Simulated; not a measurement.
## TlIn2 (built on the sites of a database entry of TlBi2): heat capacity C_V against temperature, fitted and tested on a withheld row

System: TlIn2 (built on the sites of a database entry of TlBi2), 1 Tl and 2 In in the cell, space group P6/mmm. Cell as run: a = 5.418, b = 5.418, c = 3.263 Å, angles 90.0, 90.0, 120.0°, 3 atoms. From the study “TlIn2 (built on the sites of a database entry of TlBi2): phonons and vibrational spectra”.

Method: DFT PBE+D4, scalar-relativistic, plane waves, PAW. Settings shared by all rows: cutoff 420 eV, 10×10×12 k-mesh, 2×2×4 q-mesh, Methfessel-Paxton occupations, smearing width 0.15 eV. The program's warnings: eigensolver not converged and vibrations at or below zero. The phonon runs are without spin polarisation, although the cell has an odd electron count. An optical mode within 15 cm⁻¹ of zero is at the mercy of small errors in the force constants, and even its sign is uncertain. Spin-orbit coupling is left out, which can matter for the heavy elements here. A phonon run warned that its eigensolver left some bands unconverged in a pass. The starting cell was built on a prototype and not taken from a measurement, so the phase need not exist. These are harmonic frequencies at zero temperature: anharmonic shifts, linewidths and thermal expansion are left out.

Harmonic thermodynamic functions per atom, from the density of states. Interpolated from a 2×2×4 q mesh.

The table, with one value held back:

```
temperature (K)  heat capacity C_V (J/mol-atom/K)
              0                              0.00
             50                             19.05
            100                             23.11
            200                             24.42
            300                             24.68
            400                             24.78
            500                             24.82
            600                             24.84
            700                             24.86
            800                             24.87
            900                             24.87
           1000                                 ?
```

Choose a law, fit it, and give the withheld heat capacity C_V (temperature = 1000 K).

**Law.** At high temperature the harmonic heat capacity approaches 3R as C_V = 3R (1 − Θ²/20T² + b/T⁴), a parabola in 1/T², with Θ the second-moment Debye temperature. Only rows above 0.85 × 3R are used. In symbols, C_V = c0 + c1 w + c2 w², w = 10⁴/T², with heat capacity C_V in J/mol-atom/K.

**Fit.** Least squares on 9 rows gives c0 = 24.8976, c1 = -1.9533 and c2 = 0.16569.

```
temperature (K)         w  computed     fit  computed − fit
            100         1     23.11  23.110           0.000
            200      0.25     24.42  24.420           0.000
            300   0.11111     24.68  24.683          -0.003
            400    0.0625     24.78  24.776           0.004
            500      0.04     24.82  24.820           0.000
            600  0.027778     24.84  24.843          -0.003
            700  0.020408     24.86  24.858           0.002
            800  0.015625     24.87  24.867           0.003
            900  0.012346     24.87  24.874          -0.004
```

The intercept, 24.9, stands against 3R = 24.94 J/(mol K). From the linear term, Θ = √(−20 × 10⁴ c1 / c0) = 125 K.

**Prediction.** At temperature = 1000 K, w = 0.01, so the law predicts 24.878 J/mol-atom/K. The computed value is 24.88 J/mol-atom/K, within one unit of its last digit of the prediction. The row lies beyond the fitted rows, so this is an extrapolation. The miss is of the size of the rounding of the printed values.

The run (DFPT phonons, PBE+D4, TlIn2, 3 atoms, k-mesh 10×10×12, cutoff 420 eV, q-mesh 2×2×4) took 2.9 min on 8 threads of Arm Neoverse V2, shared host.

[Logs are printed without paths, hosts, clocks, repeated set-up lines and the standing remarks that a program may print on its own settings, such as how far it seeks lower states.]

[Hosts, paths, dates, database ids (printed as entryN), source tags and the programs' standing remarks are cut or masked in the printed files.]
